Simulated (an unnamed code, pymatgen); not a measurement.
# From a powder pattern to the unit cell

A single-phase powder gives the lines below with Fe Kα (mean) X-rays, λ = 1.93735 Å. Its formula is KCuI2F.

Calculated pattern (pymatgen): kinematic powder X-ray diffraction, neutral independent atoms without anomalous dispersion, Lorentz-polarisation factor of an unpolarised beam without monochromator, no thermal factor. Listed are lines of intensity 0.1 or more between 0° and 70°, the first 20.

2θ in degrees (relative intensity): 19.953 (9.1), 28.098 (59), 28.356 (12), 28.374 (12), 34.703 (17), 40.345 (41), 40.359 (41), 40.546 (100), 45.573 (1.2), 45.597 (1.2), 50.057 (52), 54.398 (4.8), 54.420 (4.8), 58.091 (17), 58.664 (17), 58.704 (17), 62.060 (0.9), 62.630 (0.5), 65.884 (2.7), 65.893 (2.7)

Q: What are the crystal system, the lattice parameters and the possible space groups?

The lines index on orthorhombic axes, where 1/d² = h²/a² + k²/b² + l²/c². Least squares over the listed lines gives 1/a² = 0.016004, 1/b² = 0.015984 and 1/c² = 0.062801 Å⁻².

| 2θ (°) | 1/d² obs | hkl | 1/d² calc |
| --- | --- | --- | --- |
| 19.953 | 0.03199 | 110 | 0.03199 |
| 28.098 | 0.06280 | 001 | 0.06280 |
| 28.356 | 0.06394 | 020 | 0.06394 |
| 28.374 | 0.06402 | 200 | 0.06402 |
| 34.703 | 0.09479 | 111 | 0.09479 |
| 40.345 | 0.12674 | 021 | 0.12674 |
| 40.359 | 0.12682 | 201 | 0.12682 |
| 40.546 | 0.12795 | 220 | 0.12795 |
| 45.573 | 0.15986 | 130 | 0.15986 |
| 45.597 | 0.16002 | 310 | 0.16002 |
| 50.057 | 0.19075 | 221 | 0.19075 |
| 54.398 | 0.22266 | 131 | 0.22266 |
| 54.420 | 0.22282 | 311 | 0.22282 |
| 58.091 | 0.25121 | 002 | 0.25120 |
| 58.664 | 0.25574 | 040 | 0.25574 |
| 58.704 | 0.25606 | 400 | 0.25606 |
| 62.060 | 0.28319 | 112 | 0.28319 |
| 62.630 | 0.28789 | 330 | 0.28789 |
| 65.884 | 0.31514 | 022 | 0.31514 |
| 65.893 | 0.31522 | 202 | 0.31522 |

Cell: a = 7.9048 Å, b = 7.9097 Å, c = 3.9904 Å; volume 249.5 Å³. The axes may be named in another order, which changes the symbols below.

All indices obey h+k=2n, so the lattice is C-centred (C). The space group sets no further condition on zones or rows. Absences alone leave C222, Cmm2, C2mm, Cm2m and Cmmm; intensities must choose among them.

In the model, 2 formula units of KCuI2F fill the cell, 24.9 Å³ a site, density 5.00 g/cm³.

The pattern was computed from this structure, KCuI2F, Cmmm (no. 65):

| site | atom | x | y | z |
| --- | --- | --- | --- | --- |
| 4e | I | 1/4 | 1/4 | 0 |
| 2b | Cu | 1/2 | 0 | 0 |
| 2d | K | 0 | 0 | 1/2 |
| 2c | F | 1/2 | 0 | 1/2 |

The structure is made up (other elements in a known structure type) and was relaxed with DFT (PBEsol) in that symmetry; it need not be stable.

Measured cost of the runs behind these results (KCuI2F), all on 4 threads of Arm Neoverse V2, shared host:

| program | run | level | atoms | k-mesh | cutoff | wall time |
| --- | --- | --- | --- | --- | --- | --- |
| pymatgen | X-ray powder pattern | – | – | – | – | 1.1 s |
| unnamed code | cell relaxation | PBEsol, spin-polarised | 5 | 5×5×6 | 420 eV | 56 s |

[A formula made up here can match a known compound.]
